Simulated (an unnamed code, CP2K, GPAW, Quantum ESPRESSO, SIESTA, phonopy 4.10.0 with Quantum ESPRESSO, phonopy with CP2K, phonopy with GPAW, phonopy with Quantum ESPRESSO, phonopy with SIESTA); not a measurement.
# AgSnI3 (Pm-3m): modes at Γ in several programs

Is this structure of AgSnI3 (Pm-3m) stable at the zone centre, and do the programs agree?

Program: Quantum ESPRESSO 7.5. Level of theory: DFT LDA, scalar-relativistic, plane waves, JTH PAW pseudopotentials (first level). Results are calculated unless marked as measured.

The structure was built from a prototype and need not be the compound's stable phase.

## Step 1: Set-up

The structure is cubic, space group Pm-3m (No. 221). Conventional cell: a = 6.468 Å, b = 6.468 Å, c = 6.468 Å, α = 90.00°, β = 90.00°, γ = 90.00°. Nearest to Ag lie 12 I at 4.57 Å. Sn has 6 I at 3.23 Å nearest. I has 2 Sn at 3.23 Å nearest. Farther neighbours and most contacts between anions are not listed.

## Step 2: A probe with smearing

A cheap run with smearing and empty bands tells whether the crystal has a gap, which sets the smearing width and the k meshes later on.

This step: DFT LDA, scalar-relativistic, plane waves, PAW; PAW set soft_1 (unnamed code).

The input, input.yaml:

```yaml
crystal:
  lattice:
    - [6.468, 0.0, 0.0]
    - [0.0, 6.468, 0.0]
    - [0.0, 0.0, 6.468]
  atoms:
    - { symbol: Ag, position: [0.0, 0.0, 0.0] }
    - { symbol: Sn, position: [0.5, 0.5, 0.5] }
    - { symbol: I, position: [0.5, 0.5, 0.0] }
    - { symbol: I, position: [0.5, 0.0, 0.5] }
    - { symbol: I, position: [0.0, 0.5, 0.5] }
kpoints:
  mp_grid: { grid: [4, 4, 4] }
hamiltonian:
  xc: lda
  pseudopotentials: { kind: paw, paw: { folder: soft_1 }, xc_functional: pbe }
scf:
  occupations: { method: gaussian, width: 0.1 }
output:
  forces: true
  stress: true
  eigenvalues: true
```

Launch:

```sh
> dft run input.yaml --threads 4 --pin off --max-ram 9216MiB --backend cpu --events-out ev --progress --plain --runs-dir out
```

Numbers of over 12 decimals in the logs are rounded to 6 here.

What it wrote:

```text
Engine: dft, aarch64-unknown-linux-gnu
Pseudopotentials: kind: paw
Pseudopotential: Ag, paw, valence charge 19, recommended cutoff 420 eV (normal), soft_1/Ag.paw
Pseudopotential: Sn, paw, valence charge 14, recommended cutoff 420 eV (normal), soft_1/Sn.paw
Pseudopotential: I, paw, valence charge 17, recommended cutoff 420 eV (normal), soft_1/I.paw
Functional definition: SPW92
  exchange = slater_x
  correlation = pw_c
Crystal: 5 atoms, lattice volume = 270.589 Å³
Basis set: ecut = 420 eV, 5257 PW (Γ)
Bands: 51, of which v1, the nominal top of the filled ones, is band 42 counted from 1 (41 counted from 0)
Symmetry: 48 space group operations
Space group: Pm-3m (ITA 221), of the structure as read, at distance tolerance 6.5e-5 Å
k-points: 10 of 64
Non-local potential: Ag, projectors of the file, l = 0: 3, l = 1: 2, l = 2: 2, l = 3: 1
Non-local potential: Sn, projectors of the file, l = 0: 2, l = 1: 2, l = 2: 2, l = 3: 1
[...]
--- Forces (eV/Å), atoms counted from 1 ---
  atom   1  Ag    -0.00000000     0.00000000    -0.00000000
  atom   2  Sn     0.00000000     0.00000000     0.00000000
  atom   3  I      0.00000000    -0.00000000     0.00000000
  atom   4  I      0.00000000    -0.00000000     0.00000000
  atom   5  I      0.00000000    -0.00000000     0.00000000
  max |Σ_I F_I| component: 1.21e-28 eV/Å
--- Stress (GPa, compression-positive) ---
       -3.309149       0.000000       0.000000
        0.000000      -3.309149       0.000000
        0.000000       0.000000      -3.309149
  P = ⅓ Tr σ = -3.3091 GPa (-33.091 kbar)
--- Band table (eV; the first three rows and the last of 10) ---
  k-point 0: bands = [... 38 lower, 1.3394, 1.3540, 1.3540, 1.3540, 2.0487, 7.0831, 7.0831, 7.0831, ... 2 higher]
  k-point 1: bands = [... 38 lower, 1.2221, 1.3029, 1.3653, 1.3653, 2.4666, 5.6077, 6.3912, 6.8693, ... 2 higher]
  k-point 2: bands = [... 38 lower, 1.2677, 1.3835, 1.3835, 1.6041, 2.6499, 4.2409, 5.7477, 6.8772, ... 2 higher]
  k-point 9: bands = [... 38 lower, 1.8016, 1.8016, 1.8016, 2.1917, 2.7243, 3.4888, 3.4888, 3.4888, ... 2 higher]
[key lines of the parts left out:]
SCF converged after 10 iterations
Free energy (F): -35403.357896 eV
Fermi energy:    2.315382 eV
```

It took 2.4 s on 4 threads of Arm Neoverse V1, shared host; peak memory 0.63 GiB; 8.7 s of CPU time.

Worked out from the results:

```
pressure          : -3.309 GPa
volume per atom   : 54.12 Å³
gap on the k-mesh : 0 eV
```

No gap opens on this mesh, so smearing is kept; the start stands at -3.3 GPa.

## Step 3: Relaxing the cell, Quantum ESPRESSO LDA

A level has its own equilibrium cell, which is sought here; levels that aren't relaxed below take the first one's cell. Plane waves with JTH PAW potentials: the basis doesn't move with the atoms and converges with the cutoff.

This step: DFT LDA, scalar-relativistic, plane waves, JTH PAW pseudopotentials (Quantum ESPRESSO 7.5).

The input, relax.py:

```python
import os
import numpy as np
from ase.io import read, write
from ase.calculators.espresso import Espresso, EspressoProfile
from ase.constraints import FixSymmetry
from ase.optimize import BFGS
from ase.filters import FrechetCellFilter

def calculator(label):
    return Espresso(profile=EspressoProfile(command='mpirun -n 4 pw.x -nk 4', pseudo_dir=os.path.abspath('pseudo')), directory=label,
                    pseudopotentials={'Ag': 'Ag.upf', 'Sn': 'Sn.upf', 'I': 'I.upf'}, kpts=(6, 6, 6),
                    input_data=dict(ecutwfc=54.0, ecutrho=270.0, occupations='smearing', smearing='fd', degauss=0.00735, conv_thr=1e-10,
                                    mixing_beta=0.7, electron_maxstep=200, tprnfor=True, tstress=True))

atoms = read('POSCAR')
atoms.set_constraint(FixSymmetry(atoms, symprec=1e-3))
atoms.calc = calculator('relax')
opt = BFGS(FrechetCellFilter(atoms), trajectory='relax.traj')
if not opt.run(fmax=0.002, steps=80):
    raise RuntimeError('relaxation not converged')
print('cell', atoms.cell.cellpar().round(4), 'volume per atom', round(atoms.get_volume() / len(atoms), 4))
```

The input, POSCAR:

```
Ag Sn I 
 1.0000000000000000
     6.4680000000000000    0.0000000000000000    0.0000000000000000
     0.0000000000000000    6.4680000000000000    0.0000000000000000
     0.0000000000000000    0.0000000000000000    6.4680000000000000
 Ag  Sn  I  
   1   1   3
Direct
  0.0000000000000000  0.0000000000000000  0.0000000000000000
  0.5000000000000000  0.5000000000000000  0.5000000000000000
  0.5000000000000000  0.5000000000000000  0.0000000000000000
  0.5000000000000000  0.0000000000000000  0.5000000000000000
  0.0000000000000000  0.5000000000000000  0.5000000000000000
```

Launch:

```sh
> python relax.py
```

What it wrote:

```text
[clock times left out]
Step          Energy          fmax
BFGS:    0   -25558.020601        1.166093
BFGS:    1   -25558.077427        1.144116
BFGS:    2   -25558.659237        0.809366
BFGS:    3   -25558.994798        0.315155
BFGS:    4   -25559.031345        0.102056
BFGS:    5   -25559.037409        0.008254
BFGS:    6   -25559.037334        0.000182
cell [ 5.8346  5.8346  5.8346 90.     90.     90.    ] volume per atom 39.7243
```

Step by step:

```tsv
step	energy less that of the first step (eV)	volume (Å³)
1	0.0000	270.59
2	-0.0568	267.90
3	-0.6386	237.60
4	-0.9742	210.74
5	-1.0107	195.21
6	-1.0168	198.90
7	-1.0167	198.62
```

```tsv
conventional cell, symmetrised	before	after	change
a (Å)	6.468	5.835	-9.8 %
b (Å)	6.468	5.835	-9.8 %
c (Å)	6.468	5.835	-9.8 %
volume (Å³/atom)	54.12	39.72	-26.6 %
```

The relaxed structure:

```
CELL_PARAMETERS angstrom
5.83457 0.00000 0.00000
0.00000 5.83457 0.00000
0.00000 0.00000 5.83457
ATOMIC_POSITIONS crystal
Ag 0.00000 0.00000 0.00000
Sn 0.50000 0.50000 0.50000
I 0.50000 0.50000 0.00000
I 0.50000 0.00000 0.50000
I 0.00000 0.50000 0.50000
```

Worked out from the results:

```
volume per atom : 39.72 Å³
```

The cutoff is raised for this step, since the stress converges more slowly than the forces and a low one would shrink the cell.

## Step 4: Displaced cells, Quantum ESPRESSO LDA (own cell)

At the zone centre all cells move alike, so single atoms of the unit cell are moved, by 0.01 Å along the few directions that symmetry leaves unlike.

The input, forces.py:

```python
import os
import numpy as np
from ase.io import read, write
from ase.calculators.espresso import Espresso, EspressoProfile
from glob import glob

def calculator(label):
    return Espresso(profile=EspressoProfile(command='mpirun -n 4 pw.x -nk 4', pseudo_dir=os.path.abspath('pseudo')), directory=label,
                    pseudopotentials={'Ag': 'Ag.upf', 'Sn': 'Sn.upf', 'I': 'I.upf'}, kpts=(6, 6, 6),
                    input_data=dict(ecutwfc=40.0, ecutrho=200.0, occupations='smearing', smearing='fd', degauss=0.00735, conv_thr=1e-10,
                                    mixing_beta=0.7, electron_maxstep=200, tprnfor=True, tstress=False))

forces = []
for name in sorted(glob('POSCAR-*')):
    atoms = read(name, format='vasp')
    atoms.calc = calculator(name.replace('POSCAR', 'disp'))
    forces.append(atoms.get_forces())
    print(name, 'energy', round(atoms.get_potential_energy(), 6), 'eV  largest force', round(float(abs(forces[-1]).max()), 5), 'eV/A', flush=True)
np.save('forces.npy', np.array(forces))
```

The input, POSCAR:

```
Ag Sn I 
 1.0000000000000000
     5.8345682000000005    0.0000000000000000    0.0000000000000000
     0.0000000000000000    5.8345682000000005    0.0000000000000000
     0.0000000000000000    0.0000000000000000    5.8345682000000005
 Ag  Sn  I  
   1   1   3
Direct
  0.0000000000000000  0.0000000000000000  0.0000000000000000
  0.5000000000000000  0.5000000000000000  0.5000000000000000
  0.5000000000000000  0.5000000000000000  0.0000000000000000
  0.5000000000000000  0.0000000000000000  0.5000000000000000
  0.0000000000000000  0.5000000000000000  0.5000000000000000
```

The input, displace.py:

```python
import phonopy
from phonopy.interface.calculator import read_crystal_structure, write_supercells_with_displacements

cell, info = read_crystal_structure('POSCAR', interface_mode='vasp')
ph = phonopy.Phonopy(cell, supercell_matrix=[1, 1, 1], primitive_matrix='P')
ph.generate_displacements(distance=0.01)
write_supercells_with_displacements('vasp', ph.supercell, ph.supercells_with_displacements)
ph.save('phonopy_disp.yaml')
print(len(ph.supercells_with_displacements), 'displaced supercells of', len(ph.supercell), 'atoms')
```

Launch:

```sh
> python displace.py
> python forces.py
```

What it wrote:

```text
POSCAR-001 energy -25559.013348 eV  largest force 0.0108 eV/A
POSCAR-002 energy -25559.013184 eV  largest force 0.03174 eV/A
POSCAR-003 energy -25559.013179 eV  largest force 0.03428 eV/A
```

The largest force components lie between 0.011 and 0.034 eV/Å. The forces are taken at 40 Ry, well under the cutoff of the relaxation, so they carry a larger basis error.

## Step 5: From forces to phonons, Quantum ESPRESSO LDA (own cell)

Forces over shifts give the constants, symmetry fills in the rest, and the drift of the forces is removed so that the acoustic modes vanish at Γ.

The input, phonons.py:

```python
import numpy as np
import phonopy

ph = phonopy.load('phonopy_disp.yaml', produce_fc=False, is_nac=False)
f = np.load('forces.npy')
ph.forces = f - f.mean(axis=1, keepdims=True)
ph.produce_force_constants()
ph.symmetrize_force_constants()
ph.run_qpoints([[0, 0, 0]])
print('THz', np.round(ph.qpoints.frequencies[0], 3))
ph.set_irreps([0, 0, 0], degeneracy_tolerance=0.05)
ph.show_irreps()
```

Launch:

```sh
> python phonons.py
```

What it wrote:

```text
THz [-1.829 -1.829 -1.829 -0.799 -0.799 -0.799 -0.     0.     0.     0.564
  0.564  0.564  3.775  3.775  3.775]

-------------------------------
  Irreducible representations
-------------------------------
q-point: [0. 0. 0.]
Point group: m-3m
Point group at q-point: m-3m

Original rotation matrices:

     1         2         3         4         5         6
 --------  --------  --------  --------  --------  --------
  1  0  0  -1  0  0   0 -1  0   0  1  0  -1  0  0   1  0  0
  0  1  0   0 -1  0   1  0  0  -1  0  0   0 -1  0   0  1  0
  0  0  1   0  0 -1   0  0  1   0  0 -1   0  0  1   0  0 -1

     7         8         9        10        11        12
 --------  --------  --------  --------  --------  --------
  0  1  0   0 -1  0   1  0  0  -1  0  0   0 -1  0   0  1  0
 -1  0  0   1  0  0   0 -1  0   0  1  0  -1  0  0   1  0  0
  0  0  1   0  0 -1   0  0 -1   0  0  1   0  0 -1   0  0  1

    13        14        15        16        17        18
 --------  --------  --------  --------  --------  --------
 -1  0  0   1  0  0   0  1  0   0 -1  0   0  0  1   0  0 -1
  0  1  0   0 -1  0   1  0  0  -1  0  0   1  0  0  -1  0  0
  0  0 -1   0  0  1   0  0 -1   0  0  1   0  1  0   0 -1  0

    19        20        21        22        23        24
 --------  --------  --------  --------  --------  --------
  0  0  1   0  0 -1   0  0  1   0  0 -1   0  0  1   0  0 -1
  0 -1  0   0  1  0  -1  0  0   1  0  0   0  1  0   0 -1  0
  1  0  0  -1  0  0   0 -1  0   0  1  0  -1  0  0   1  0  0

    25        26        27        28        29        30
 --------  --------  --------  --------  --------  --------
  0  0 -1   0  0  1   0  0 -1   0  0  1   0  0 -1   0  0  1
  1  0  0  -1  0  0   0 -1  0   0  1  0  -1  0  0   1  0  0
  0 -1  0   0  1  0  -1  0  0   1  0  0   0  1  0   0 -1  0

    31        32        33        34        35        36
 --------  --------  --------  --------  --------  --------
  0  0 -1   0  0  1   0  1  0   0 -1  0   1  0  0  -1  0  0
[...]
37        38        39        40        41        42
 --------  --------  --------  --------  --------  --------
[...]
43        44        45        46        47        48
 --------  --------  --------  --------  --------  --------
[...]
Transformation matrix:

 1.000  0.000  0.000
 0.000  1.000  0.000
 0.000  0.000  1.000

Rotation matrices after transformation matrix:

     E         i        C4        S4       C4^2       sgh
 --------  --------  --------  --------  --------  --------
[...]
C4        S4       C4^2       sgh       C2        sgd
 --------  --------  --------  --------  --------  --------
[...]
C4^2       sgh       C2        sgd       C3        S6
 --------  --------  --------  --------  --------  --------
[...]
C2        sgd       C3        S6        C4        S4
 --------  --------  --------  --------  --------  --------
[...]
C3        S6        C2        sgd       C3        S6
 --------  --------  --------  --------  --------  --------
[...]
C4        S4        C3        S6        C4        S4
 --------  --------  --------  --------  --------  --------
[...]
0  1  0   0 -1  0   0  0  1   0  0 -1   0  0  1   0  0 -1
  1  0  0  -1  0  0   1  0  0  -1  0  0   0 -1  0   0  1  0

    C3        S6        C2        sgd       C3        S6
 --------  --------  --------  --------  --------  --------
  0 -1  0   0  1  0  -1  0  0   1  0  0   0 -1  0   0  1  0
  0  0  1   0  0 -1   0  0  1   0  0 -1   0  0 -1   0  0  1
 -1  0  0   1  0  0   0  1  0   0 -1  0   1  0  0  -1  0  0

    C2        sgd       C3        S6        C4        S4
 --------  --------  --------  --------  --------  --------
 -1  0  0   1  0  0   0  1  0   0 -1  0   1  0  0  -1  0  0
  0  0 -1   0  0  1   0  0 -1   0  0  1   0  0 -1   0  0  1
  0 -1  0   0  1  0  -1  0  0   1  0  0   0  1  0   0 -1  0

Character table:

  1 (  -1.829): T1u
    ( 3,   0.0) ( 3, 180.0) ( 1,   0.0) ( 1, 180.0) ( 1, 180.0) ( 1,   0.0)
    ( 1,   0.0) ( 1, 180.0) ( 1, 180.0) ( 1,   0.0) ( 1, 180.0) ( 1,   0.0)
    ( 1, 180.0) ( 1,   0.0) ( 1, 180.0) ( 1,   0.0) ( 0,   0.0) ( 0,   0.0)
    ( 1, 180.0) ( 1,   0.0) ( 0,   0.0) ( 0,   0.0) ( 1,   0.0) ( 1, 180.0)
    ( 0,   0.0) ( 0,   0.0) ( 1, 180.0) ( 1,   0.0) ( 0,   0.0) ( 0,   0.0)
    ( 1,   0.0) ( 1, 180.0) ( 0,   0.0) ( 0,   0.0) ( 1,   0.0) ( 1, 180.0)
    ( 0,   0.0) ( 0,   0.0) ( 1, 180.0) ( 1,   0.0) ( 0,   0.0) ( 0,   0.0)
    ( 1, 180.0) ( 1,   0.0) ( 0,   0.0) ( 0,   0.0) ( 1,   0.0) ( 1, 180.0)

  4 (  -0.799): T2u
    ( 3,   0.0) ( 3, 180.0) ( 1, 180.0) ( 1,   0.0) ( 1, 180.0) ( 1,   0.0)
    ( 1, 180.0) ( 1,   0.0) ( 1, 180.0) ( 1,   0.0) ( 1,   0.0) ( 1, 180.0)
    ( 1, 180.0) ( 1,   0.0) ( 1,   0.0) ( 1, 180.0) ( 0,   0.0) ( 0,   0.0)
    ( 1,   0.0) ( 1, 180.0) ( 0,   0.0) ( 0,   0.0) ( 1, 180.0) ( 1,   0.0)
    ( 0,   0.0) ( 0,   0.0) ( 1,   0.0) ( 1, 180.0) ( 0,   0.0) ( 0,   0.0)
    ( 1, 180.0) ( 1,   0.0) ( 0,   0.0) ( 0,   0.0) ( 1, 180.0) ( 1,   0.0)
    ( 0,   0.0) ( 0,   0.0) ( 1,   0.0) ( 1, 180.0) ( 0,   0.0) ( 0,   0.0)
    ( 1,   0.0) ( 1, 180.0) ( 0,   0.0) ( 0,   0.0) ( 1, 180.0) ( 1,   0.0)

  7 (   0.000): T1u
[...]
10 (   0.564): T1u
[...]
13 (   3.775): T1u
    ( 3,   0.0) ( 3, 180.0) ( 1,   0.0) ( 1, 180.0) ( 1, 180.0) ( 1,   0.0)
    ( 1,   0.0) ( 1, 180.0) ( 1, 180.0) ( 1,   0.0) ( 1, 180.0) ( 1,   0.0)
    ( 1, 180.0) ( 1,   0.0) ( 1, 180.0) ( 1,   0.0) ( 0,   0.0) ( 0,   0.0)
    ( 1, 180.0) ( 1,   0.0) ( 0,   0.0) ( 0,   0.0) ( 1,   0.0) ( 1, 180.0)
    ( 0,   0.0) ( 0,   0.0) ( 1, 180.0) ( 1,   0.0) ( 0,   0.0) ( 0,   0.0)
    ( 1,   0.0) ( 1, 180.0) ( 0,   0.0) ( 0,   0.0) ( 1,   0.0) ( 1, 180.0)
    ( 0,   0.0) ( 0,   0.0) ( 1, 180.0) ( 1,   0.0) ( 0,   0.0) ( 0,   0.0)
    ( 1, 180.0) ( 1,   0.0) ( 0,   0.0) ( 0,   0.0) ( 1,   0.0) ( 1, 180.0)
```

Numbers from this step:

- highest optical zone-centre mode (no LO-TO term): 125.9 cm⁻¹
- lowest optical zone-centre mode: -61.02 cm⁻¹

No LO-TO term; unit eigenvectors of the mass-weighted matrix. The modes at Γ (shares of kinetic energy by element, %) (negative means imaginary):

```tsv
mode	frequency (cm⁻¹)	symmetry	Ag %	Sn %	I %
1	-61.0	T1u	74	0	26
2	-61.0	T1u	74	0	26
3	-61.0	T1u	74	0	26
4	-26.7	T2u	0	0	100
5	-26.7	T2u	0	0	100
6	-26.7	T2u	0	0	100
7	0.0	T1u	18	20	63
8	0.0	T1u	18	20	63
9	0.0	T1u	18	20	63
10	18.8	T1u	8	50	42
11	18.8	T1u	8	50	42
12	18.8	T1u	8	50	42
13	125.9	T1u	0	31	69
14	125.9	T1u	0	31	69
15	125.9	T1u	0	31	69
```

Displacements in mode 3 (-61.0 cm⁻¹), the largest set to 1:
```
Ag1  0.00 -0.50  1.00
Sn2  0.00 -0.01  0.02
I3   0.00  0.19 -0.11
I4   0.00  0.06 -0.38
I5   0.00  0.19 -0.38
```

Displacements in mode 5 (-26.7 cm⁻¹), the largest set to 1:
```
Ag1  0.00  0.00  0.00
Sn2  0.00  0.00  0.00
I3  -0.14 -1.00  0.00
I4   0.14  0.00 -0.77
I5   0.00  1.00  0.77
```

The lowest optical mode at Γ is imaginary, 61i cm⁻¹.

## Step 6: Forces on displaced atoms, GPAW LDA

Plane waves don't move with the atoms and converge with the cutoff; the PAW setups add fixed atomic parts.

This step: DFT LDA, scalar-relativistic, plane waves, GPAW PAW setups (GPAW 26.7.0).

The input, forces.py:

```python
import os
import numpy as np
from ase.io import read, write
from gpaw import GPAW, PW, FermiDirac
from glob import glob
from ase.parallel import parprint, world

def calculator(label):
    return GPAW(mode=PW(600), xc='LDA', kpts={'size': (6, 6, 6), 'gamma': True}, occupations=FermiDirac(0.1),
                convergence={'forces': 1e-4, 'density': 1e-7}, maxiter=200, txt=label + '.txt')

forces = []
for name in sorted(glob('POSCAR-*')):
    atoms = read(name, format='vasp')
    atoms.calc = calculator(name.replace('POSCAR', 'disp'))
    forces.append(atoms.get_forces())
    parprint(name, 'energy', round(atoms.get_potential_energy(), 6), 'eV  largest force', round(float(abs(forces[-1]).max()), 5), 'eV/A', flush=True)
if world.rank == 0:
    np.save('forces.npy', np.array(forces))
```

POSCAR is that of step 4.

displace.py is that of step 4.

Launch:

```sh
> python displace.py
> mpirun -n 4 gpaw python forces.py
```

What it wrote:

```text
POSCAR-001 energy -13.470343 eV  largest force 0.01078 eV/A
POSCAR-002 energy -13.470174 eV  largest force 0.03149 eV/A
POSCAR-003 energy -13.470171 eV  largest force 0.03415 eV/A
```

Numbers from this step:

- net force left over, by displaced cell: 0, 0, 0 eV/Å

The largest force components lie between 0.011 and 0.034 eV/Å.

(Part 1 of 3 ends here.)

[Host names and launcher messages were left out of these logs when they were recorded.]

[Logs are printed without paths, hosts, clocks, repeated set-up lines and the standing remarks that a program may print on its own settings, such as how far it seeks lower states.]

[Hosts, paths, dates, database ids (printed as entryN), source tags and the programs' standing remarks are cut or masked in the printed files.]
